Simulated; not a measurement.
## PtC (model cell, started as rocksalt type), mode at Γ of 543.7i cm⁻¹, pattern of space group no. 107: energy from the parent against largest atomic shift, fitted and tested on a withheld row

System: PtC (model cell, started as rocksalt type), mode at Γ of 543.7i cm⁻¹, pattern of space group no. 107, 1 Pt and 1 C in the cell. Cell as run: a = 3.123, b = 3.123, c = 3.123 Å, angles 60.0, 60.0, 60.0°, 2 atoms. From the study “What PtC (model cell, started as rocksalt type) distorts into”.

Method: DFT PBEsol, scalar-relativistic, plane waves, PAW. Settings shared by all rows: cutoff 420 eV, Methfessel-Paxton occupations, smearing width 0.2 eV. Each path keeps the symmetry of its pattern, so a lower phase may lie along a pattern not tried. Spin-orbit coupling is left out, which can matter for the heavy elements here. The starting cell was built on a prototype and not taken from a measurement, so the phase need not exist.

Results; the value marked ? is withheld:

```tsv
largest atomic shift (Å)	energy from the parent (meV/atom)
0	0.0
0.04	?
0.08	-21.3
0.14	-49.0
0.22	-63.9
0.32	1.7
0.45	312.8
```

Q: Choose a law, fit it, and give the withheld energy from the parent (largest atomic shift = 0.04 Å).

**Law.** Measured from the parent, where it is zero, the energy is expanded in even powers of the amplitude, as for a mode whose two signs are alike. In symbols, E = c2 u² + c4 u⁴ + c6 u⁶, with energy from the parent in meV/atom.

**Fit.** Least squares on 5 rows gives c2 = -3025.1, c4 = 37194.9 and c6 = -72246.7.

```tsv
largest atomic shift (Å)	computed	fit	computed − fit
0.08	-21.3	-17.86	-3.44
0.14	-49.0	-45.55	-3.45
0.22	-63.9	-67.47	3.57
0.32	1.7	2.67	-0.97
0.45	312.8	312.72	0.08
```

The quadratic term is negative, so the parent is unstable along this mode; the fit's minimum lies at u = 0.217 Å, 67.5 meV/atom down.

**Prediction.** At largest atomic shift = 0.04 Å the law predicts -4.75 meV/atom. The computed value is -5.5 meV/atom, 0.75 below the prediction. The row lies between zero, where the law vanishes, and the first fitted row, so this is an interpolation. The miss is smaller than the rms residual of the fit, 2.74.

Measured cost of this study's runs, whether or not they are used above (PBEsol, PtC, 2 atoms, cutoff 420 eV), all on 4 threads of Arm Neoverse V2, shared host:

| run | k-mesh | q-mesh | runs | wall time |
| --- | --- | --- | --- | --- |
| SCF | 8×8×8 | – | 1 | 0.35 s |
| cell relaxation | 8×8×8 | – | 1 | 1.4 s |
| cell relaxation | 14×14×14 | – | 1 | 2.3 s |
| cell relaxation | 16×16×16 | – | 1 | 1.5 s |
| DFPT phonons | 16×16×16 | – | 1 | 7.7 s |
| DFPT phonons | 16×16×16 | 4×4×4 | 1 | 4.3 min |
| SCF | 16×16×16 | – | 7 | 0.69 to 2.1 s each |

[Logs are printed without paths, hosts, clocks, repeated set-up lines and the standing remarks that a program may print on its own settings, such as how far it seeks lower states.]

[Hosts, paths, dates, database ids (printed as entryN), source tags and the programs' standing remarks are cut or masked in the printed files.]
